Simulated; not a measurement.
# A low-energy model for TcCl2 (1T sheet): bands, U and J

How strongly is the local Coulomb interaction screened in TcCl2 (1T sheet)?

Program: an electronic-structure code. Level of theory: non-magnetic PBEsol, then constrained RPA, plane waves, PAW. Results are calculated unless marked as measured.

Report form: the programs' logs are mostly left out.

### Step 1. The starting structure

The cell holds 3 atoms: 1 Tc and 2 Cl. Its edges and angles: a = 3.234 Å, b = 3.234 Å, c = 30.112 Å, α = 90.0°, β = 90.0°, γ = 120.0°. Vacuum lies along c.

The structure was relaxed with PBEsol. The structure was generated from a model, not taken from a measurement. At the settings of the band run the largest force is still 0.11 eV/Å. The runs that relaxed it are not among those shown. The program's search for lower electronic states was switched off, so nothing shows that the state found is the lowest. The default PAW set here is soft_2. Its files were made with PBE. The Coulomb interaction is cut off across the vacuum.

### Step 2. PBEsol bands and orbital weights

This step: DFT, PBEsol, plane waves, PAW.

The input, input.yaml:

```yaml
crystal:
  lattice:
    - [-2.28695259, 0.0, -2.28695259]
    - [0.0, 2.28695259, 2.28695259]
    - [17.38503569, 17.38503569, -17.38503569]
  atoms:
    - { symbol: Tc, position: [0.0, 0.0, 0.3180797022] }
    - { symbol: Cl, position: [0.3333333333, 0.6666666667, 0.3689287718] }
    - { symbol: Cl, position: [0.6666666667, 0.3333333333, 0.2672306326] }
  periodic: [true, true, false]
kpoints:
  mp_grid: { grid: [12, 12, 1] }
  band_path:
    path:
      - [0.0, 0.0, 0.0]
      - [0.5, 0.0, 0.0]
      - [0.33333333, 0.33333333, 0.0]
      - [0.0, 0.0, 0.0]
    npoints: 10
hamiltonian:
  xc: pbesol
scf:
  occupations: { method: gaussian, width: 0.08 }
  n_extra_bands: 19
  max_iter: 150
  lower_state_search: "off"
output:
  eigenvalues: true
  forces: true
  stress: true
  fatbands: true
  write_density: true
  write_potential: true
  elf: true
  volumetric_format: npy
```

Started as:

```console
$ dft run input.yaml --threads 4 --pin off --max-ram 14745MiB --backend cpu --events-out ev --progress --plain --runs-dir out
```

The job ended after 11 s (4 threads of Arm Neoverse V1, shared host; peak memory 0.74 GiB).

The electronic bands at the labelled points (eV, zero at the Fermi level):

| point | band 12 | band 13 | band 14 | band 15 | band 16 | band 17 | band 18 | band 19 |
| --- | --- | --- | --- | --- | --- | --- | --- | --- |
| Γ | -3.93 | -2.05 | -1.75 | -1.75 | 0.64 | 0.64 | 2.84 | 3.42 |
| halfway | -4.70 | -2.47 | -0.89 | -0.72 | 0.58 | 0.76 | 4.34 | 4.60 |
| M | -4.88 | -3.06 | 0.08 | 0.31 | 1.05 | 2.02 | 3.92 | 4.54 |
| halfway | -5.71 | -2.13 | -0.20 | 0.03 | 0.79 | 1.85 | 5.06 | 5.20 |
| K | -6.29 | -0.80 | -0.80 | -0.61 | 1.24 | 1.24 | 5.62 | 6.85 |
| halfway | -5.09 | -1.83 | -1.56 | -0.19 | 0.42 | 1.04 | 4.75 | 4.96 |
| Γ | -3.93 | -2.05 | -1.75 | -1.75 | 0.64 | 0.64 | 2.84 | 3.42 |

Of the projections kept (Tc 4d, Cl 3p), the largest for each band there; the rest of the weight can lie on other orbitals:

| point | band 12 | band 13 | band 14 | band 15 | band 16 | band 17 | band 18 | band 19 |
| --- | --- | --- | --- | --- | --- | --- | --- | --- |
| Γ | Cl 3p 0.99 | Tc 4d 0.79 | Tc 4d 0.97 | Tc 4d 0.97 | Tc 4d 0.58 | Tc 4d 0.58 | Cl 3p 0.06 | - |
| M | Cl 3p 0.98 | Tc 4d 0.86 | Tc 4d 1.00 | Tc 4d 0.87 | Tc 4d 0.64 | Tc 4d 0.64 | Cl 3p 0.01 | Cl 3p 0.07 |
| K | Cl 3p 0.98 | Tc 4d 0.81 | Tc 4d 0.81 | Tc 4d 0.89 | Tc 4d 0.66 | Tc 4d 0.66 | Cl 3p 0.09 | Tc 4d 0.04 |
| Γ | Cl 3p 0.99 | Tc 4d 0.79 | Tc 4d 0.97 | Tc 4d 0.97 | Tc 4d 0.58 | Tc 4d 0.58 | Cl 3p 0.06 | - |

Electrostatic potential energy in the ca plane at fractional y = 0.000, with atoms of Tc within 0.2 Å of it. With pseudopotentials it is smooth inside the atoms' cores, unlike the true potential.

Ten even steps from '0' (-53 eV) to '9' (0 eV), each cell a mean:
```
99999999999999999999983000389999999999999999
99999999999999999999986323689999999999999999
99999999999999999998888878888899999999999999
99999999999999999998889999988899999999999999
99999999999999999998888888888899999999999999
99999999999999999999988656889999999999999999
99999999999999999999984000489999999999999999
99999999999999999999972000279999999999999999
```
Columns run along c (16.0 Å, from fractional 0.03 to 0.56 of the cell; values clipped at the 3rd and 97th percentile), rows up along a (3.2 Å). Atoms in or near the plane, at fractional coordinates: Tc at (0.32, 0.00).

Valence density in the ca plane at fractional y = 0.000, with atoms of Tc within 0.2 Å of it. It is the smooth field of the valence electrons, not physical close to the nuclei.

Ten steps, logarithmic in the rise over the least value, from '0' (0.0 e/Å³) to '9' (7.0 e/Å³), each cell a mean:
```
00000000000000000011247999742110000000000000
00000000000000000112335787533211000000000000
00000000000000000123443444344321000000000000
00000000000000000234443333344432000000000000
00000000000000000134443333344431000000000000
00000000000000000123334565433321000000000000
00000000000000000012236898632210000000000000
00000000000000000001248999842100000000000000
```
Columns run along c (16.0 Å, from fractional 0.03 to 0.56 of the cell), rows up along a (3.2 Å). Atoms in or near the plane, at fractional coordinates: Tc at (0.32, 0.00).

### Step 3. Constrained RPA: Tc t2g, bands v3 to v1, 6×6×1 mesh, medium accuracy

Constrained RPA screens the interaction with every transition except those inside the target bands, which a later many-body model would treat itself.

This step: constrained RPA on PBEsol, plane waves, PAW.

input.yaml, the sections that differ from step 2:

```yaml
kpoints:
  mp_grid: { grid: [12, 12, 1] }
output:
  crpa:
    kmesh: [6, 6, 1]
    target_bands: [v3, v1]
    projections: [{ species: Tc, l: d, shell: 4, orbitals: [dxz, dyz, dxy] }]
  local_orbitals:
    kmesh: [12, 12, 1]
    orbitals: [{ species: Tc, l: d, shell: 4, orbitals: [dxz, dyz, dxy] }]
    window: { bands: [v3, v1] }
    seedname: lo
# crystal, hamiltonian, scf: as in step 2
```

Run time: 1.8 min. Hardware: 4 threads; peak memory 1.8 GiB; 6.7 min of CPU time.

This step gave:

| Quantity | Value |
| --- | --- |
| U | 3.313 eV |
| U prime (inter-orbital) | 2.647 eV |
| J | 0.3082 eV |
| bare V | 12.19 eV |
| bare J | 0.4491 eV |
| stated bound on U | 0.01044 eV |
| U over bare V | 0.2719 |
| electrons in the window | 5.000 |
| head of the constrained inverse dielectric matrix | 0.6043 |
| least eigenvalue of the projection's overlap | 0.7294 |
| target functions | 3 |
| bands in the sums | 30 |
| r.m.s. miss of the model bands | 0.001174 eV |
| width of the target bands | 3.370 eV |
| weight of the projected orbitals in the window | 0.8592 |

On the Tc t2g shell, screening brings the on-site interaction from 12.2 eV down to U = 3.31 eV.

Kanamori averages over each shell's functions. Crpa shells, by row:

| site | element | shell | orbitals | U (eV) | U' (eV) | J (eV) | bare V (eV) | bare V' (eV) | bare J (eV) | bound on U (eV) |
| --- | --- | --- | --- | --- | --- | --- | --- | --- | --- | --- |
| 1 | Tc | 4D | 3 | 3.313 | 2.647 | 0.3082 | 12.19 | 11.23 | 0.4491 | 0.01044 |

Density-density elements U_iijj, eV. U matrix, by row:

| orbital | Tc1 dxz | Tc1 dyz | Tc1 dxy |
| --- | --- | --- | --- |
| Tc1 dxz | 3.313 | 2.647 | 2.647 |
| Tc1 dyz | 2.647 | 3.313 | 2.647 |
| Tc1 dxy | 2.647 | 2.647 | 3.313 |

Exchange elements U_ijji, eV. J matrix, by row:

| orbital | Tc1 dxz | Tc1 dyz | Tc1 dxy |
| --- | --- | --- | --- |
| Tc1 dxz | - | 0.308 | 0.308 |
| Tc1 dyz | 0.308 | - | 0.308 |
| Tc1 dxy | 0.308 | 0.308 | - |

Projected local orbitals of the target window. The electronic bands at the labelled points (eV, zero at the Fermi level; # counts the bands kept):

| point | #1 | #2 | #3 |
| --- | --- | --- | --- |
| Γ | -2.05 | -1.75 | -1.75 |
| halfway | -2.47 | -0.89 | -0.72 |
| M | -3.06 | 0.08 | 0.31 |
| halfway | -2.13 | -0.20 | 0.03 |
| K | -0.80 | -0.80 | -0.61 |
| halfway | -1.83 | -1.56 | -0.19 |
| Γ | -2.05 | -1.75 | -1.75 |

The same for Kohn-Sham, solved directly:

| point | #1 | #2 | #3 |
| --- | --- | --- | --- |
| Γ | -2.05 | -1.75 | -1.75 |
| M | -3.06 | 0.08 | 0.31 |
| K | -0.80 | -0.80 | -0.61 |
| Γ | -2.05 | -1.75 | -1.75 |

Onsite levels, by row:

| orbital | level less Fermi level (eV) |
| --- | --- |
| Tc1 dxz | -1.09 |
| Tc1 dyz | -1.09 |
| Tc1 dxy | -1.09 |

Largest distinct elements between sites. Hoppings, by row:

| from | to | cell | distance (Å) | t (eV) |
| --- | --- | --- | --- | --- |
| Tc1 dxy | Tc1 dxy | 1 1 0 | 3.234 | -0.6385 |
| Tc1 dyz | Tc1 dyz | -1 0 0 | 3.234 | 0.1421 |
| Tc1 dxy | Tc1 dyz | 0 1 0 | 3.234 | 0.0316 |
| Tc1 dxy | Tc1 dxy | -3 -3 0 | 9.703 | -0.0267 |
| Tc1 dyz | Tc1 dyz | -2 -1 0 | 5.602 | 0.0118 |
| Tc1 dxz | Tc1 dxy | 0 -2 0 | 6.468 | 0.0118 |
| Tc1 dxz | Tc1 dyz | 1 3 0 | 8.557 | 0.009 |
| Tc1 dyz | Tc1 dxy | 1 -1 0 | 5.602 | -0.0086 |
| Tc1 dxy | Tc1 dxy | -2 -2 0 | 6.468 | -0.0061 |
| Tc1 dxz | Tc1 dxy | -3 -2 0 | 8.557 | 0.0058 |
| Tc1 dxy | Tc1 dxy | 4 4 0 | 12.94 | -0.0056 |
| Tc1 dyz | Tc1 dyz | -1 1 0 | 5.602 | 0.0049 |

### Step 4. Constrained RPA: Tc d, bands v3 to c2, 6×6×1 mesh, medium accuracy

input.yaml, the sections that differ from step 3:

```yaml
output:
  crpa:
    kmesh: [6, 6, 1]
    target_bands: [v3, c2]
    projections: [{ species: Tc, l: d, shell: 4 }]
  local_orbitals:
    kmesh: [12, 12, 1]
    orbitals: [{ species: Tc, l: d, shell: 4 }]
    window: { bands: [v3, c2] }
    seedname: lo
# crystal, kpoints, hamiltonian, scf: as in step 3
```

Elapsed: 3 min, on 4 threads; peak memory 1.9 GiB.

Numbers from this step:

```
U                                                 : 3.967 eV
U prime (inter-orbital)                           : 3.345 eV
J                                                 : 0.2881 eV
bare V                                            : 11.74 eV
bare J                                            : 0.3926 eV
stated bound on U                                 : 0.01182 eV
U over bare V                                     : 0.3378
electrons in the window                           : 5.000
head of the constrained inverse dielectric matrix : 0.6960
least eigenvalue of the projection's overlap      : 0.5763
target functions                                  : 5
bands in the sums                                 : 34
r.m.s. miss of the model bands                    : 8.02e-4 eV
width of the target bands                         : 5.076 eV
weight of the projected orbitals in the window    : 0.7718
```

On the Tc d shell, screening brings the on-site interaction from 11.7 eV down to U = 3.97 eV.

Kanamori averages over each shell's functions. Crpa shells, by row:

| site | element | shell | orbitals | U (eV) | U' (eV) | J (eV) | bare V (eV) | bare V' (eV) | bare J (eV) | bound on U (eV) |
| --- | --- | --- | --- | --- | --- | --- | --- | --- | --- | --- |
| 1 | Tc | 4D | 5 | 3.967 | 3.345 | 0.2881 | 11.74 | 10.86 | 0.3926 | 0.01182 |

Density-density elements U_iijj, eV. U matrix, by row:

| orbital | Tc1 dz2 | Tc1 dxz | Tc1 dyz | Tc1 dx2-y2 | Tc1 dxy |
| --- | --- | --- | --- | --- | --- |
| Tc1 dz2 | 3.723 | 3.416 | 3.416 | 3.073 | 3.197 |
| Tc1 dxz | 3.416 | 4.13 | 3.44 | 3.27 | 3.44 |
| Tc1 dyz | 3.416 | 3.44 | 4.13 | 3.27 | 3.44 |
| Tc1 dx2-y2 | 3.073 | 3.27 | 3.27 | 3.723 | 3.489 |
| Tc1 dxy | 3.197 | 3.44 | 3.44 | 3.489 | 4.13 |

Exchange elements U_ijji, eV. J matrix, by row:

| orbital | Tc1 dz2 | Tc1 dxz | Tc1 dyz | Tc1 dx2-y2 | Tc1 dxy |
| --- | --- | --- | --- | --- | --- |
| Tc1 dz2 | - | 0.23 | 0.23 | 0.325 | 0.321 |
| Tc1 dxz | 0.23 | - | 0.331 | 0.291 | 0.331 |
| Tc1 dyz | 0.23 | 0.331 | - | 0.291 | 0.331 |
| Tc1 dx2-y2 | 0.325 | 0.291 | 0.291 | - | 0.199 |
| Tc1 dxy | 0.321 | 0.331 | 0.331 | 0.199 | - |

Projected local orbitals of the target window. The electronic bands at the labelled points (eV, zero at the Fermi level; # counts the bands kept):

| point | #1 | #2 | #3 | #4 | #5 |
| --- | --- | --- | --- | --- | --- |
| Γ | -2.05 | -1.75 | -1.75 | 0.64 | 0.64 |
| halfway | -2.47 | -0.89 | -0.72 | 0.58 | 0.76 |
| M | -3.06 | 0.08 | 0.31 | 1.05 | 2.02 |
| halfway | -2.13 | -0.20 | 0.03 | 0.79 | 1.85 |
| K | -0.80 | -0.80 | -0.61 | 1.24 | 1.24 |
| halfway | -1.83 | -1.56 | -0.19 | 0.42 | 1.04 |
| Γ | -2.05 | -1.75 | -1.75 | 0.64 | 0.64 |

The same for Kohn-Sham, solved directly:

| point | #1 | #2 | #3 | #4 | #5 |
| --- | --- | --- | --- | --- | --- |
| Γ | -2.05 | -1.75 | -1.75 | 0.64 | 0.64 |
| M | -3.06 | 0.08 | 0.31 | 1.05 | 2.02 |
| K | -0.80 | -0.80 | -0.61 | 1.24 | 1.24 |
| Γ | -2.05 | -1.75 | -1.75 | 0.64 | 0.64 |

Onsite levels, by row:

| orbital | level less Fermi level (eV) |
| --- | --- |
| Tc1 dz2 | 0.9667 |
| Tc1 dxz | -1.069 |
| Tc1 dyz | -1.069 |
| Tc1 dx2-y2 | 0.9667 |
| Tc1 dxy | -1.069 |

Largest distinct elements between sites. Hoppings, by row:

| from | to | cell | distance (Å) | t (eV) |
| --- | --- | --- | --- | --- |
| Tc1 dxy | Tc1 dxy | -1 -1 0 | 3.234 | -0.6455 |
| Tc1 dx2-y2 | Tc1 dx2-y2 | -1 -1 0 | 3.234 | -0.2527 |
| Tc1 dz2 | Tc1 dz2 | 0 -1 0 | 3.234 | -0.1851 |
| Tc1 dxz | Tc1 dxz | 1 1 0 | 3.234 | 0.1437 |
| Tc1 dx2-y2 | Tc1 dx2-y2 | -2 -2 0 | 6.468 | 0.125 |
| Tc1 dz2 | Tc1 dx2-y2 | 0 -1 0 | 3.234 | -0.1171 |
| Tc1 dz2 | Tc1 dz2 | 0 -2 0 | 6.468 | 0.0834 |
| Tc1 dxy | Tc1 dz2 | -1 -1 0 | 3.234 | 0.075 |
| Tc1 dz2 | Tc1 dx2-y2 | 0 -2 0 | 6.468 | 0.0719 |
| Tc1 dxy | Tc1 dz2 | 1 -1 0 | 5.602 | 0.0708 |
| Tc1 dx2-y2 | Tc1 dxz | -1 0 0 | 3.234 | 0.0649 |
| Tc1 dx2-y2 | Tc1 dxz | 1 2 0 | 5.602 | 0.0613 |

### Step 5. Constrained RPA: Tc t2g + anion p, bands v9 to v1, 6×6×1 mesh, medium accuracy

input.yaml, the sections that differ from step 4:

```yaml
output:
  crpa:
    kmesh: [6, 6, 1]
    target_bands: [v9, v1]
    projections:
      - { species: Tc, l: d, shell: 4, orbitals: [dxz, dyz, dxy] }
      - { species: Cl, l: p, shell: 3 }
  local_orbitals:
    kmesh: [12, 12, 1]
    orbitals:
      - { species: Tc, l: d, shell: 4, orbitals: [dxz, dyz, dxy] }
      - { species: Cl, l: p, shell: 3 }
    window: { bands: [v9, v1] }
    seedname: lo
# crystal, kpoints, hamiltonian, scf: as in step 4
```

The job ended after 6.1 min (4 threads; peak memory 2 GiB).

Numbers from this step:

| Quantity | Value |
| --- | --- |
| U | 3.833 eV |
| U prime (inter-orbital) | 3.019 eV |
| J | 0.3802 eV |
| bare V | 14.03 eV |
| bare J | 0.5529 eV |
| stated bound on U | 0.01007 eV |
| U over bare V | 0.2731 |
| electrons in the window | 17.00 |
| head of the constrained inverse dielectric matrix | 0.6089 |
| least eigenvalue of the projection's overlap | 0.5835 |
| target functions | 9 |
| bands in the sums | 30 |
| r.m.s. miss of the model bands | 4.49e-4 eV |
| width of the target bands | 8.908 eV |
| weight of the projected orbitals in the window | 0.9631 |

On the Tc t2g shell, screening brings the on-site interaction from 14.0 eV down to U = 3.83 eV.

Kanamori averages over each shell's functions. Crpa shells, by row:

| site | element | shell | orbitals | U (eV) | U' (eV) | J (eV) | bare V (eV) | bare V' (eV) | bare J (eV) | bound on U (eV) |
| --- | --- | --- | --- | --- | --- | --- | --- | --- | --- | --- |
| 1 | Tc | 4D | 3 | 3.833 | 3.019 | 0.3802 | 14.03 | 12.89 | 0.5529 | 0.01007 |
| 2 | Cl | 3P | 3 | 4.602 | 3.586 | 0.4288 | 13.29 | 11.67 | 0.6689 | 0.0112 |
| 3 | Cl | 3P | 3 | 4.602 | 3.586 | 0.4288 | 13.29 | 11.67 | 0.6689 | 0.0112 |

Projected local orbitals of the target window. Electronic bands along the path, in eV, zero at the Fermi level; # counts the bands kept:

| point | #6 | #7 | #8 | #9 |
| --- | --- | --- | --- | --- |
| Γ | -3.93 | -2.05 | -1.75 | -1.75 |
| halfway | -4.70 | -2.47 | -0.89 | -0.72 |
| M | -4.88 | -3.06 | 0.08 | 0.31 |
| halfway | -5.71 | -2.13 | -0.20 | 0.03 |
| K | -6.29 | -0.80 | -0.80 | -0.61 |
| halfway | -5.09 | -1.83 | -1.56 | -0.19 |
| Γ | -3.93 | -2.05 | -1.75 | -1.75 |

The same for Kohn-Sham, solved directly:

| point | #6 | #7 | #8 | #9 |
| --- | --- | --- | --- | --- |
| Γ | -3.93 | -2.05 | -1.75 | -1.75 |
| M | -4.88 | -3.06 | 0.08 | 0.31 |
| K | -6.29 | -0.80 | -0.80 | -0.61 |
| Γ | -3.93 | -2.05 | -1.75 | -1.75 |

[end of part 1 of 2]

[Paths, hosts, dates, memory and timing lines, banners, echoed tables and standing remarks are left out of the program output.]

[Logs are printed without paths, hosts, clocks, repeated set-up lines and the standing remarks that a program may print on its own settings, such as how far it seeks lower states.]

[Runs of the session that timed out or met a known fault of the program may be left out.]

[Hosts, paths, dates, database ids (printed as entryN), source tags and the programs' standing remarks are cut or masked in the printed files.]
